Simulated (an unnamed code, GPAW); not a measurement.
**Ballistic transport through graphene, current along armchair, 2 cells wide; one C replaced by Co, cheap and dear**

Wanted: the zero-bias transmission of graphene, current along armchair, 2 cells wide; one C replaced by Co on a ladder of levels, with run times.

Main program and level: GPAW 26.7.0 and the unnamed code; unnamed-code plane waves; Landauer transmission by layers, zero bias; PAW set soft_1, in the first sound run; inputs show where later runs differ.

## 1. The starting structure

The cell holds 64 atoms: 63 C and 1 Co. Its edges and angles: a = 4.920 Å, b = 12.000 Å, c = 34.087 Å, α = 90.0°, β = 90.0°, γ = 90.0°. Regions: left lead, 24 atoms (24 C); channel, 16 atoms (15 C and 1 Co); right lead, 24 atoms (24 C). Vacuum lies along b. The structure is stacked along c, and the current runs across the ab planes.

## 2. Plane waves, r2SCAN

A plane-wave run comes first: its basis does not favour the atoms, so it serves as the reference for the orbital bases.

input.yaml reads:

```yaml
crystal:
  lattice:
    - [4.92, 0.0, 0.0]
    - [0.0, 12.0, 0.0]
    - [0.0, 0.0, 34.086759893]
  atoms:
    - { symbol: C, position: [0.0, 0.5, 0.01041875] }
    - { symbol: C, position: [0.5, 0.5, 0.01041875] }
    - { symbol: C, position: [0.0, 0.5, 0.05208125] }
    - { symbol: C, position: [0.5, 0.5, 0.05208125] }
    - { symbol: C, position: [0.25, 0.5, 0.07291875] }
    - { symbol: C, position: [0.75, 0.5, 0.07291875] }
    - { symbol: C, position: [0.25, 0.5, 0.11458125] }
    - { symbol: C, position: [0.75, 0.5, 0.11458125] }
    - { symbol: C, position: [0.0, 0.5, 0.13541875] }
    - { symbol: C, position: [0.5, 0.5, 0.13541875] }
    - { symbol: C, position: [0.0, 0.5, 0.17708125] }
    - { symbol: C, position: [0.5, 0.5, 0.17708125] }
    - { symbol: C, position: [0.25, 0.5, 0.19791875] }
    - { symbol: C, position: [0.75, 0.5, 0.19791875] }
    - { symbol: C, position: [0.25, 0.5, 0.23958125] }
    - { symbol: C, position: [0.75, 0.5, 0.23958125] }
    - { symbol: C, position: [0.0, 0.5, 0.26041875] }
    - { symbol: C, position: [0.5, 0.5, 0.26041875] }
    - { symbol: C, position: [0.0, 0.5, 0.30208125] }
    - { symbol: C, position: [0.5, 0.5, 0.30208125] }
    - { symbol: C, position: [0.25, 0.5, 0.32291875] }
    - { symbol: C, position: [0.75, 0.5, 0.32291875] }
    - { symbol: C, position: [0.25, 0.5, 0.36458125] }
    - { symbol: C, position: [0.75, 0.5, 0.36458125] }
    - { symbol: C, position: [0.0, 0.5, 0.38541875] }
    - { symbol: C, position: [0.5, 0.5, 0.38541875] }
    - { symbol: Co, position: [0.0, 0.5, 0.42708125], spin: 2.0 }
    - { symbol: C, position: [0.5, 0.5, 0.42708125] }
    - { symbol: C, position: [0.25, 0.5, 0.44791875] }
    - { symbol: C, position: [0.75, 0.5, 0.44791875] }
    - { symbol: C, position: [0.25, 0.5, 0.48958125] }
    - { symbol: C, position: [0.75, 0.5, 0.48958125] }
    - { symbol: C, position: [0.0, 0.5, 0.51041875] }
    - { symbol: C, position: [0.5, 0.5, 0.51041875] }
    - { symbol: C, position: [0.0, 0.5, 0.55208125] }
    - { symbol: C, position: [0.5, 0.5, 0.55208125], spin: 0.5 }
    - { symbol: C, position: [0.25, 0.5, 0.57291875] }
    - { symbol: C, position: [0.75, 0.5, 0.57291875] }
    - { symbol: C, position: [0.25, 0.5, 0.61458125] }
    - { symbol: C, position: [0.75, 0.5, 0.61458125] }
    - { symbol: C, position: [0.0, 0.5, 0.63541875] }
    - { symbol: C, position: [0.5, 0.5, 0.63541875] }
    - { symbol: C, position: [0.0, 0.5, 0.67708125] }
    - { symbol: C, position: [0.5, 0.5, 0.67708125] }
    - { symbol: C, position: [0.25, 0.5, 0.69791875] }
    - { symbol: C, position: [0.75, 0.5, 0.69791875] }
    - { symbol: C, position: [0.25, 0.5, 0.73958125] }
    - { symbol: C, position: [0.75, 0.5, 0.73958125] }
    - { symbol: C, position: [0.0, 0.5, 0.76041875] }
    - { symbol: C, position: [0.5, 0.5, 0.76041875] }
    - { symbol: C, position: [0.0, 0.5, 0.80208125] }
    - { symbol: C, position: [0.5, 0.5, 0.80208125] }
    - { symbol: C, position: [0.25, 0.5, 0.82291875] }
    - { symbol: C, position: [0.75, 0.5, 0.82291875] }
    - { symbol: C, position: [0.25, 0.5, 0.86458125] }
    - { symbol: C, position: [0.75, 0.5, 0.86458125] }
    - { symbol: C, position: [0.0, 0.5, 0.88541875] }
    - { symbol: C, position: [0.5, 0.5, 0.88541875] }
    - { symbol: C, position: [0.0, 0.5, 0.92708125] }
    - { symbol: C, position: [0.5, 0.5, 0.92708125] }
    - { symbol: C, position: [0.25, 0.5, 0.94791875] }
    - { symbol: C, position: [0.75, 0.5, 0.94791875] }
    - { symbol: C, position: [0.25, 0.5, 0.98958125] }
    - { symbol: C, position: [0.75, 0.5, 0.98958125] }
magnetization:
  spin_polarized: true
kpoints:
  mp_grid: { grid: [9, 1, 2] }
hamiltonian:
  xc: r2scan
  pseudopotentials: { kind: paw, paw: { folder: soft_1 } }
scf:
  occupations: { method: fermi_dirac, width: 0.1 }
output:
  transmission: { leads: [[0, 8]], e_range: [-1.5, 1.5], de: 0.075, kmesh: [24, 1] }
  write_potential: true
  write_density: true
  volumetric_format: npy
```

On the command line:

```
dft run input.yaml --threads 4 --pin off --max-ram 12288MiB --backend cpu --events-out ev --progress --plain --runs-dir out
```

Numbers of over 12 decimals in the logs are rounded to 6 here.

Log:

```text
Engine: dft, aarch64-unknown-linux-gnu
Pseudopotentials: kind: paw
Pseudopotential: C, paw, valence charge 4, recommended cutoff 500 eV (meta_gga), soft_1/C.paw
Pseudopotential: Co, paw, valence charge 17, recommended cutoff 500 eV (meta_gga), soft_1/Co.paw
Functional definition: r2SCAN
  parameter k0 = 0.174
  parameter k1 = 0.065
  parameter a1 = 4.9479
  exchange = r2scan_x(k0 = k0, k1 = k1, a1 = a1)
  correlation = r2scan_c
Crystal: 64 atoms, lattice volume = 2012.482 Å³
Basis set: ecut = 500 eV, 50955 PW (Γ), exchange–correlation on 144×360×1000 points (64 copies of the dense FFT grid, shifted against one another)
Bands: 200, of which v1, the nominal top of the filled ones, is band 135 counted from 1 (134 counted from 0)
Symmetry: 4 space group operations
Space group: Pmm2 (ITA 25), of the structure as read, at distance tolerance 1.3e-4 Å
Magnetic group: BNS 25.57 (UNI 155), of the structure as read, at distance tolerance 1.3e-4 Å
k-points: 10 of 18
Non-local potential: C, projectors of the file, l = 0: 2, l = 1: 2, l = 2: 1
Non-local potential: Co, projectors of the file, l = 0: 3, l = 1: 2, l = 2: 3, l = 3: 1
PAW form: soft (Blöchl's): semilocal exchange-correlation on the pseudo side does not see the compensation charge
PAW frozen core: C, regenerated for the run's functional (the file was generated under x = pbe(κ = 0.804, μ = 0.219515), c = pbe(β = 0.066725))
PAW frozen core: Co, regenerated for the run's functional (the file was generated under x = pbe(κ = 0.804, μ = 0.219515), c = pbe(β = 0.066725))
PAW one-centre angular grid: C, 302 points (default); XC on 219 of its mesh's 2255 points in the sphere
PAW one-centre angular grid: Co, 590 points (default); XC on 160 Gauss nodes
Initial density: superposition of atomic densities (neutral atoms: chi_scale 0, normalization atom)
Starting moments: Σ|m| = 2.5 μB on 2 of 64 sites
Initial wavefunctions: pseudopotential atomic-orbital guess
Functional: x = r2scan, c = r2scan; τ floored in thin density (d = 2e-4 eV/Å³)
SCF iter   1: F=—  HF=-20991.450185 eV  |F-HF|=—  |Δ(HF+E_count)|=         —  Δρ=3.76e-2 (↑3.76e-2 ↓3.63e-2)  dr2=9.74e1  dr2_τ=5.03e0  dr2_m=3.87e-1  M=1.579 μB ∫|m|=2.198 μB  β_m=0.81  ethr=3.10e-3  ⟨swp⟩=9.2  Hψ=23955  notcnv=0  defer=598
Mixer restart at iter 1: flushing history
preconditioner: auto → LDOS  [metal: Δε(μ)=0.023 eV  Ē_g=16.789 eV  σ=0.100 eV  W_gap=0.06  n_scr=260 (ndim 8)  ℏωp=13.4 eV  f_vac=0.644  D(μ)=3.21/eV (n_scr^D=6)]
spin=Collinear: LDOS preconditioning applied to the charge; magnetization (m = ρ↑ − ρ↓) channel mixes plain (no charge-response kernel on spin).
SCF iter   2: F=—  HF=-20972.780999 eV  |F-HF|=—  |Δ(HF+E_count)|=    1.87e1  Δρ=2.33e-2 (↑2.33e-2 ↓2.19e-2)  dr2=3.47e1  dr2_τ=1.32e-1  dr2_m=1.64e-1  M=1.279 μB ∫|m|=1.977 μB  β_m=1.00  ethr=3.10e-3  ⟨swp⟩=3.1  Hψ=7927  notcnv=0  defer=930  κ⁻¹=1.0e0(r=1)
SCF iter   3: F=—  HF=-20968.587042 eV  |F-HF|=—  |Δ(HF+E_count)|=    4.19e0  Δρ=7.33e-3 (↑7.33e-3 ↓7.14e-3)  dr2=1.69e0  dr2_τ=2.22e-2  dr2_m=2.40e-1  M=0.583 μB ∫|m|=1.351 μB  β_m=0.65  ethr=3.10e-3  ⟨swp⟩=4.0  Hψ=7363  notcnv=0  defer=930  κ⁻¹=8.0e-2(r=2)
SCF iter   4: F=—  HF=-20970.074590 eV  |F-HF|=—  |Δ(HF+E_count)|=    1.49e0  Δρ=5.53e-3 (↑3.51e-3 ↓5.53e-3)  dr2=4.20e-1  dr2_τ=6.62e-3  dr2_m=1.91e-1  M=0.236 μB ∫|m|=1.028 μB  β_m=0.47  ethr=6.27e-4  ⟨swp⟩=2.7  Hψ=7259  notcnv=0  defer=984  κ⁻¹=5.0e-3(r=3)
SCF iter   5: F=—  HF=-20970.935055 eV  |F-HF|=—  |Δ(HF+E_count)|=   8.60e-1  Δρ=4.01e-3 (↑2.44e-3 ↓4.01e-3)  dr2=2.17e-1  dr2_τ=2.53e-3  dr2_m=1.11e-1  M=0.158 μB ∫|m|=0.848 μB  β_m=0.30  ethr=1.56e-4  ⟨swp⟩=2.4  Hψ=7008  notcnv=0  defer=982  κ⁻¹=9.1e-4(r=4)
SCF iter   6: F=—  HF=-20971.870897 eV  |F-HF|=—  |Δ(HF+E_count)|=         —  Δρ=2.76e-3 (↑1.89e-3 ↓2.76e-3)  dr2=2.91e-2  dr2_τ=7.53e-4  dr2_m=9.84e-2  M=0.015 μB ∫|m|=0.419 μB  β_m=0.30  ethr=8.08e-5  ⟨swp⟩=2.5  Hψ=7524  notcnv=0  defer=992  κ⁻¹=9.1e-4(r=4)
SCF iter   7: F=—  HF=-20971.917952 eV  |F-HF|=—  |Δ(HF+E_count)|=   4.71e-2  Δρ=1.90e-3 (↑1.41e-3 ↓1.90e-3)  dr2=1.03e-2  dr2_τ=3.92e-4  dr2_m=5.01e-2  M=0.006 μB ∫|m|=0.348 μB  β_m=0.30  ethr=1.08e-5  ⟨swp⟩=2.3  Hψ=6962  notcnv=0  defer=992  κ⁻¹=1.9e-4(r=5)
SCF iter   8: F=—  HF=-20971.939206 eV  |F-HF|=—  |Δ(HF+E_count)|=   2.13e-2  Δρ=6.84e-4 (↑6.84e-4 ↓5.79e-4)  dr2=1.30e-3  dr2_τ=7.27e-5  dr2_m=6.77e-3  M=-0.004 μB ∫|m|=0.195 μB  β_m=1.00  ethr=3.82e-6  ⟨swp⟩=3.0  Hψ=7585  notcnv=0  defer=992  κ⁻¹=6.9e-6(r=6)
SCF iter   9: F=—  HF=-20971.941801 eV  |F-HF|=—  |Δ(HF+E_count)|=   2.59e-3  Δρ=3.09e-4 (↑1.49e-4 ↓3.09e-4)  dr2=2.65e-3  dr2_τ=1.61e-5  dr2_m=3.63e-4  M=-0.004 μB ∫|m|=0.115 μB  β_m=0.30  ethr=4.85e-7  ⟨swp⟩=3.2  Hψ=8379  notcnv=0  defer=988  κ⁻¹=6.7e-6(r=7)
[...]
SCF iter  15: F=—  HF=-20971.946592 eV  |F-HF|=—  |Δ(HF+E_count)|=   6.30e-6  Δρ=8.73e-6 (↑8.56e-6 ↓8.73e-6)  dr2=7.33e-8  dr2_τ=8.55e-9  dr2_m=1.36e-6  M=0.000 μB ∫|m|=0.045 μB  β_m=0.59  ethr=2.39e-11  ⟨swp⟩=3.0  Hψ=9321  notcnv=0  defer=987  κ⁻¹=5.2e-7(r=8)
SCF iter  16: F=—  HF=-20971.946602 eV  |F-HF|=—  |Δ(HF+E_count)|=   9.82e-6  Δρ=4.57e-6 (↑4.57e-6 ↓4.31e-6)  dr2=6.26e-8  dr2_τ=6.65e-9  dr2_m=3.41e-7  M=0.000 μB ∫|m|=0.023 μB  β_m=0.46  ethr=2.39e-11  ⟨swp⟩=4.0  Hψ=10711  notcnv=0  defer=987  κ⁻¹=3.3e-7(r=8)
SCF iter  17: F=—  HF=-20971.946605 eV  |F-HF|=—  |Δ(HF+E_count)|=   2.62e-6  Δρ=2.66e-6 (↑2.66e-6 ↓2.48e-6)  dr2=3.00e-8  dr2_τ=1.57e-9  dr2_m=1.09e-7  M=0.000 μB ∫|m|=0.012 μB  β_m=0.30  ethr=2.33e-11  ⟨swp⟩=3.1  Hψ=9322  notcnv=0  defer=987  κ⁻¹=1.0e-5(r=8)
SCF iter  18: F=—  HF=-20971.946606 eV  |F-HF|=—  |Δ(HF+E_count)|=   8.73e-7  Δρ=1.67e-6 (↑1.63e-6 ↓1.67e-6)  dr2=9.80e-9  dr2_τ=3.87e-10  dr2_m=4.69e-8  M=0.000 μB ∫|m|=0.006 μB  β_m=0.30  ethr=1.12e-11  ⟨swp⟩=3.0  Hψ=9318  notcnv=0  defer=987  κ⁻¹=1.5e-5(r=8)
SCF iter  19: F=—  HF=-20971.946606 eV  |F-HF|=—  |Δ(HF+E_count)|=   2.38e-7  Δρ=1.25e-6 (↑1.25e-6 ↓1.24e-6)  dr2=3.20e-9  dr2_τ=2.05e-10  dr2_m=2.73e-8  M=0.000 μB ∫|m|=0.004 μB  β_m=0.30  ethr=3.64e-12  ⟨swp⟩=3.0  Hψ=9310  notcnv=0  defer=987  κ⁻¹=2.2e-5(r=8)
SCF iter  20: F=—  HF=-20971.946606 eV  |F-HF|=—  |Δ(HF+E_count)|=   1.06e-7  Δρ=9.22e-7 (↑9.22e-7 ↓9.18e-7)  dr2=1.98e-9  dr2_τ=1.06e-10  dr2_m=1.46e-8  M=0.000 μB ∫|m|=0.003 μB  β_m=0.93  ethr=1.19e-12  ⟨swp⟩=3.0  Hψ=9306  notcnv=0  defer=987  κ⁻¹=3.7e-5(r=8)
SCF iter  21: F=—  HF=-20971.946606 eV  |F-HF|=—  |Δ(HF+E_count)|=   9.23e-8  Δρ=4.82e-7 (↑4.61e-7 ↓4.82e-7)  dr2=9.56e-10  dr2_τ=1.93e-10  dr2_m=3.83e-9  M=0.000 μB ∫|m|=0.002 μB  β_m=0.38  ethr=1.00e-12  ⟨swp⟩=3.0  Hψ=9318  notcnv=0  defer=987  κ⁻¹=2.2e-4(r=8)
SCF iter  22: F=—  HF=-20971.946606 eV  |F-HF|=—  |Δ(HF+E_count)|=   2.47e-8  Δρ=2.59e-7 (↑2.49e-7 ↓2.59e-7)  dr2=6.74e-10  dr2_τ=1.17e-11  dr2_m=8.97e-10  M=0.000 μB ∫|m|=0.001 μB  β_m=0.36  ethr=1.00e-12  ⟨swp⟩=3.0  Hψ=9272  notcnv=0  defer=987  κ⁻¹=3.0e-4(r=8)
SCF iter  23: F=—  HF=-20971.946606 eV  |F-HF|=—  |Δ(HF+E_count)|=   5.29e-9  Δρ=1.79e-7 (↑1.53e-7 ↓1.79e-7)  dr2=3.36e-10  dr2_τ=5.45e-12  dr2_m=3.70e-10  M=0.000 μB ∫|m|=0.000 μB  β_m=0.31  ethr=1.00e-12  ⟨swp⟩=34.6  Hψ=42271  notcnv=0  κ⁻¹=2.0e-4(r=8)
SCF iter  24: F=-20971.946606 eV  HF=-20971.946606 eV  |F-HF|=1.78e-10  |Δ(HF+E_count)|=   3.64e-9  Δρ=7.16e-8 (↑7.16e-8 ↓6.02e-8)  dr2=7.01e-11  dr2_τ=6.71e-13  dr2_m=5.86e-11  M=0.000 μB ∫|m|=0.000 μB  ethr=1.00e-12  ⟨swp⟩=5.3  Hψ=12410  notcnv=0
SCF 1 converged in 24 iterations: F = -20971.946606 eV  dr2 = 7.01e-11
  greatest PAW one-centre occupation: 1.005 electrons in one spin orbital (limit 2), on the Co atom at site 26 (counted from 0), in its partial waves of l = 1
WARN: the starting moments were not kept: the SCF closed with an absolute magnetisation of 1.1e-4 μB, where they sum to 2.5 μB in size (2 sites). That is at most 0.1 of that sum. Measured as dr2_m measures the in/out step, that magnetisation stands 2.8e-10 eV from none, at or under the dr2_threshold of 1.0e-7 eV: it is no larger than a step whose dr2_m would equal this threshold. The system may hold no moment; this S [...]
transmission: 124 of 1222 steps passed
transmission: 249 of 1222 steps passed
[...]
transmission: 1222 of 1222 steps passed
WARN: The input density's exchange-correlation potential varies sharply where the density is thin. Do not read a vacuum level from v_tot or v_xc, or from such a field of the output density. On a cell that repeats whose density bears no net charge and no dipole along the vacuum's axis use v_es (v_loc + v_h of the components); under efield.dipole_correction with no amplitude use v_es + v_field, which holds any external [...]
this state was not tested for a lower state beside it, because the mixer in use, unlike msr1, does not test its closes by its own steps (another_mixer; see scf.mixing.algorithm and scf.lower_state_search)
SCF converged after 24 iterations
Magnetization: 0.0000 μB (134.5000 up, 134.5000 down)
Absolute magnetization: 0.0001 μB (∫|ρ↑−ρ↓|, with the PAW one-centre terms)
Spin contamination: 0.0000 ħ² per cell (⟨S²⟩ above its minimum at these occupations)
Per-site moments (μB) at R_I (Å): [(-1.7347708614102311e-6, 0.585808), (-1.6818655647093032e-6, 0.585808), (1.1682732227339036e-6, 0.585808), (1.070406593814959e-6, 0.585808), (-6.857491410213659e-7, 0.585808), (-6.857491410042505e-7, 0.585808), (-7.814127359190358e-8, 0.585808), (-7.814127356310657e-8, 0.585808), (4.2751588200558337e-7, 0.585808), (5.68591728921923e-7, 0.585808), (-9.144558969944867e-7, 0.585808), ( [...]
Free energy (F): -20971.946606 eV
Harris-Foulkes:  -20971.946606 eV  (|F-HF|=1.78e-10)
Internal energy: -20971.861813 eV  (E = F + TS)
E sigma→0 (E₀):  -20971.904209 eV
Entropy (-TS):   -0.084793 eV (-1.325 meV/atom)
Fermi energy:    -1.300688 eV
--- Per-component energies (eV) ---
  E_band       = -3378.370792
  E_kinetic    = 5889.782500
  E_local      = -69695.060739  (includes V_loc(G=0)·N_el)
  E_nonlocal   = 1918.738963
  E_hartree    = 31758.555561
  E_xc         = -2995.531982
  E_vxc        = -4142.890246  (∫ρ·V_xc dr)
  E_paw        = -8001.814700  (= ΣΔE_a)
  E_vpaw       = -1103.719089  (= ΣTr[D̂ρ^β])
  E_aug_tail   = -0.000053  (compensation charges beyond the density's cutoff)
  E_vtau       = 237.667333  (kinetic-family band-sum trace: ∫τ·v_τ [+ j·A + Jᵃ·Aᵃ] dr)
  E_ewald      = 20155.324599
  E_core_change = -1.855961  (= ΣΔE_core)
  E_smearing   = -0.084793  (= −TS)
  E_closure    = -0.000000  (closes the sum)
  Σ components = -20971.946606   (vs F -20971.946606, Δ=0.00e0)
--- Band table (eV; the first three rows and the last of 20) ---
  k-point 0 ↑: bands = [... 131 lower, -2.8661, -2.7437, -2.1166, -1.7588, 0.6864, 0.6877, 0.8121, 0.8635, ... 61 higher]
  k-point 1 ↑: bands = [... 131 lower, -2.8733, -2.7437, -2.1166, -1.7579, 0.6872, 0.6882, 0.8398, 0.8655, ... 61 higher]
  k-point 2 ↑: bands = [... 131 lower, -2.7654, -2.7288, -2.1308, -1.6160, 0.5589, 0.5607, 0.6697, 0.6926, ... 61 higher]
  k-point 9 ↓: bands = [... 131 lower, -2.4710, -2.0612, -1.9698, -1.1043, -0.1935, -0.0840, 0.1447, 0.3353, ... 61 higher]
--- Transmission ---
  basis      : 607 plane waves across, 47 finite elements along
  points     : 13, standing for a mesh of 24 x 1
  energies   : 41 from -1.500000 to 1.500000 eV about the Fermi level, 0.075000 eV apart; the leads are filled to 0.000000 eV, and channels, transmission and decay are at -0.000000 eV
  crystal 0  : C8, at the sites [0, 8], period 4.2608 Å, over 28.76 Å; its Hamiltonian steps by up to 44.6 meV: too much for a lead, lay more layers or, if its atoms are ordered, name the step of that order
    offset         : up to 0.0000 Å between an atom of the period and one for which it stands
    channels       : 8.333333e-2 up, 8.333333e-2 down
    conductance    : none, the energies end too early or step too widely for 300 K: set another output.transmission.e_range or a lower de, or, where they end at an eighth of basis.ecutwfc, a higher one
    slowest decay  : 0.0440 /Å at (0.3750, 0.0000)
  junction   : crystal 0 to crystal 0, 0.71 to 30.54 Å
    transmission   : 6.439695e-2 up, 6.439544e-2 down
    conductance    : none, the energies end too early or step too widely for 300 K: set another output.transmission.e_range or a lower de, or, where they end at an eighth of basis.ecutwfc, a higher one
```

It took 1.8 h on 4 threads of Arm Neoverse V2, shared host; peak memory 10 GiB; 6.8 h of CPU time.

Reading the cycles: dr2 is the Hartree energy of the density residual (eV), the measure of convergence; HF is the Harris–Foulkes estimate of the energy, which meets the free energy F at convergence.

Numbers from this step:

- free energy: -20971.9466 eV
- smearing term TS: 0.08479 eV
- symmetry operations: 4
- lead level: 0 eV from the Fermi level
- transmission at the Fermi level, spin up: 0.06440
- transmission at the Fermi level, spin down: 0.06440
- lead channels, spin up: 0.08333
- lead channels, spin down: 0.08333
- step of the potential along the lead: 44.6 meV
- offset of the lead: 0 Å
- slowest decay of the lead: 0.044 Å⁻¹

Each spin. Transmission, zone mean against energy, zero at the Fermi level:

```tsv
energy (eV)	T, spin up	T, spin down
-1.50	0.405	0.405
-1.43	0.398	0.398
-1.35	0.426	0.426
-1.27	0.420	0.420
-1.20	0.419	0.419
-1.12	0.436	0.436
-1.05	0.458	0.458
-0.90	0.357	0.357
-0.82	0.289	0.289
-0.75	0.268	0.268
-0.68	0.200	0.200
-0.60	0.197	0.197
-0.53	0.179	0.179
-0.45	0.169	0.169
-0.38	0.166	0.166
-0.30	0.160	0.160
-0.23	0.111	0.111
-0.15	0.0632	0.0632
-0.07	0.0637	0.0637
0.00	0.0644	0.0644
0.07	0.0666	0.0666
0.15	0.0634	0.0634
0.23	0.0647	0.0647
0.30	0.0655	0.0655
0.38	0.0662	0.0662
0.45	0.0991	0.0991
0.53	0.126	0.126
0.60	0.141	0.141
0.68	0.153	0.153
0.75	0.175	0.175
0.82	0.193	0.193
0.90	0.208	0.208
1.05	0.249	0.249
1.12	0.268	0.268
1.20	0.293	0.293
1.27	0.318	0.318
1.35	0.344	0.344
1.43	0.368	0.368
1.50	0.390	0.390
```

Each spin. The open channels, zone mean by energy, zero at the Fermi level:

```tsv
energy (eV)	channels, spin up	channels, spin down
-1.50	0.917	0.917
-1.35	0.833	0.833
-1.20	0.667	0.667
-1.05	0.667	0.667
-0.90	0.5	0.5
-0.75	0.5	0.5
-0.68	0.417	0.417
-0.53	0.333	0.333
-0.38	0.25	0.25
-0.23	0.25	0.25
-0.07	0.0833	0.0833
0.00	0.0833	0.0833
0.07	0.0833	0.0833
0.23	0.0833	0.0833
0.38	0.0833	0.0833
0.53	0.25	0.25
0.68	0.333	0.333
0.75	0.333	0.333
0.90	0.417	0.417
1.05	0.5	0.5
1.20	0.667	0.667
1.35	0.75	0.75
1.50	0.917	0.917
```

At -0.0000 eV from the Fermi level; k in fractions of b1, b2; points that symmetry leaves. k resolved, by row:

```tsv
spin	k1	k2	weight	t_junction_0	channels_crystal_0
up	0	0	0.04167	0	0
up	0.04167	0	0.08333	0	0
up	0.08333	0	0.08333	0	0
up	0.125	0	0.08333	0	0
up	0.1667	0	0.08333	0	0
up	0.2083	0	0.08333	0	0
up	0.25	0	0.08333	0	0
up	0.2917	0	0.08333	0	0
up	0.3333	0	0.08333	0.7728	1
up	0.375	0	0.08333	0	0
up	0.4167	0	0.08333	0	0
up	0.4583	0	0.08333	0	0
up	0.5	0	0.04167	0	0
dn	0	0	0.04167	0	0
dn	0.04167	0	0.08333	0	0
dn	0.08333	0	0.08333	0	0
dn	0.125	0	0.08333	0	0
dn	0.1667	0	0.08333	0	0
dn	0.2083	0	0.08333	0	0
dn	0.25	0	0.08333	0	0
dn	0.2917	0	0.08333	0	0
dn	0.3333	0	0.08333	0.7727	1
dn	0.375	0	0.08333	0	0
dn	0.4167	0	0.08333	0	0
dn	0.4583	0	0.08333	0	0
dn	0.5	0	0.04167	0	0
```

Crystal 0, spin up, k parallel (0, 0); distinct values, listed up to 1.5 1/Å. Table of Im kz of the slowest decaying states by energy, zero at the Fermi level:

```tsv
energy (eV)	decay 1 (Å⁻¹)	decay 2 (Å⁻¹)	decay 3 (Å⁻¹)	decay 4 (Å⁻¹)
-1.50	0.189	0.345	0.435	0.458
-1.27	0.203	0.364	0.455	0.476
-1.05	0.212	0.381	0.471	0.487
-0.82	0.219	0.397	0.486	0.491
-0.68	0.221	0.407	0.492	0.492
-0.45	0.223	0.420	0.488	0.488
-0.23	0.223	0.433	0.481	0.481
0.00	0.220	0.445	0.470	0.470
0.23	0.215	0.455	0.455	0.456
0.45	0.207	0.436	0.436	0.466
0.68	0.197	0.412	0.475	0.543
0.82	0.188	0.393	0.393	0.480
1.05	0.173	0.360	0.360	0.488
1.27	0.152	0.317	0.317	0.496
1.50	0.125	0.262	0.262	0.502
```

(Part 1 of 3 ends here.)

[Logs are printed without paths, hosts, clocks, repeated set-up lines and the standing remarks that a program may print on its own settings, such as how far it seeks lower states.]

[Hosts, paths, dates, database ids (printed as entryN), source tags and the programs' standing remarks are cut or masked in the printed files.]
